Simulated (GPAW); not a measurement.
# Polarising 1T-SnSSe monolayer with a field along the normal

The dipole of the cell at several fields, atoms fixed. What does the strongest field give, and what length does the slope stand for?

Set-up. GPAW 26.7.0, plane waves (400 eV), PAW setups, PBE, 9×9 mesh, a dipole layer in the vacuum; geometry relaxed without an applied field with GPAW. The cell's area is 12.38 Å², and e/ε0 = 180.95 V Å.

The runs, one held back:

| field (V/Å) | dipole (e Å) |
| --- | --- |
| −0.2 | −0.0915 |
| −0.1 | −0.0571 |
| −0.05 | −0.0400 |
| 0.05 | −0.0056 |
| 0.1 | 0.0116 |
| 0.2 | 0.0460 |
| 0.3 | ? |

**Question.** What is the dipole at 0.3 V/Å?

**Working.** A line through the 6 points has the slope α = 0.344 e Å per V/Å and the intercept p₀ = −0.0228 e Å (r.m.s. residual 2.8e−05). At 0.3 V/Å it gives p = −0.0228 + 0.344 × 0.3 = 0.0803 e Å; the run gives 0.0804 e Å, so the response stays linear to 0.0 % of the induced part. Dividing by ε0 and the area: α/(ε0 A) = 0.344 × 180.95 / 12.38 = 5.02 Å, against 3.07 Å between the outer nuclei. For a gapped layer this length is t(1 − 1/ε), so it fixes ε only once a thickness t is chosen.

Caveats: This is the electronic response alone; ions that move would add to it in polar layers. No run was spin-polarised, so magnetic states weren't tested. Spin-orbit coupling is left out, which matters for the heavier atoms here. Layers with unlike faces were relaxed with their cell in a fully periodic cell without the dipole layer, so their atoms felt a small spurious field.

Wall times in the study that this comes from, which may hold more runs than are used here (GPAW, PBE, SnSeS, 3 atoms, k-mesh 9×9), all on 1 thread of Arm Neoverse V2, shared host:

| run | cutoff | runs | wall time |
| --- | --- | --- | --- |
| relaxation | 600 eV | 1 | 8.7 min |
| whole script | 400 eV | 8 | 23 to 71 s each |
